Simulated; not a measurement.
## KCl (001) on TaC(001): work function and capacitance: cost of one run

Plane-wave DFT, PBEsol-D3(BJ), built-in PAW. The cell holds 18 atoms.

Input file input.yaml:

```yaml
crystal:
  lattice:
    - [4.44770165, 0.0, 0.0]
    - [0.0, 4.44770165, 0.0]
    - [0.0, 0.0, 27.560794733]
  atoms:
    - { symbol: Ta, position: [0.0, 0.5, 0.3265508156] }
    - { symbol: Ta, position: [0.5, 0.0, 0.3265508156] }
    - { symbol: C, position: [0.0, 0.0, 0.3265508156] }
[... 9 atom lines left out ...]
    - { symbol: Ta, position: [0.0, 0.0, 0.5655046272] }
    - { symbol: Ta, position: [0.5, 0.5, 0.5612550631] }
    - { symbol: C, position: [0.0, 0.5, 0.5693457122] }
    - { symbol: C, position: [0.5, 0.0, 0.5693457122] }
    - { symbol: K, position: [0.5, 0.5, 0.6756084759] }
    - { symbol: Cl, position: [0.0, 0.0, 0.6691518006] }
kpoints:
  mp_grid: { grid: [8, 8, 1] }
hamiltonian:
  xc: pbesol
  dispersion: d3bj
scf:
  occupations: { method: fermi_dirac, width: 0.1 }
  convergence: { dr2_threshold: 1.0e-10 }
efield:
  axis: 3
  dipole_correction: true
  ramp_position: 0.97
  ramp_width: 0.06
  amplitude: -0.1
output:
  write_potential: true
  write_density: true
  volumetric_format: npy
```

Started as:

```
> dft run input.yaml --threads 4 --pin off --max-ram 12288MiB --backend cpu --events-out ev --progress --plain --runs-dir out
```

The cutoff in use is 420 eV. For reference, a run of the same kind (26 atoms, 15 k-points, 134 bands and 15,639 plane waves; 17 SCF cycles) took 2.3 min and 3.2 GiB on the same hardware.

Q: Estimate wall time and peak memory on 4 threads of Arm Neoverse V1, shared host.

A cutoff of 420 eV is a sphere of radius 10.5 Å⁻¹, so a cell of 545 Å³ holds about V·G³/6π² = 10,655 plane waves. At two electrons a band, the 152 electrons need 76 bands, and 18 more are carried. Symmetry cuts the 8×8×1 mesh from 64 to 15 points. The run has 15 k-points, 94 bands and 10,765 plane waves. Taking the work of a cycle as k-points × spins × bands × plane waves, that is 0.48 times the reference, or 65 s at the reference's 17 cycles. The run needed 21 SCF cycles, which makes it about 81 s. One copy of the wavefunctions takes 0.23 GiB at 16 bytes a coefficient, against 0.47 GiB in the reference; grids, projectors and work arrays come on top. Measured: about 72 s, with a peak of 1.8 GiB. The estimate holds within 25 %.

[Logs are printed without paths, hosts, clocks, repeated set-up lines and the standing remarks that a program may print on its own settings, such as how far it seeks lower states.]

[Hosts, paths, dates, database ids (printed as entryN), source tags and the programs' standing remarks are cut or masked in the printed files.]

[Maps of the electrostatic potential energy from the program leave out the sawtooth potential of an applied field or a dipole correction, so their vacuum need not be flat; planar profiles and work functions include it.]
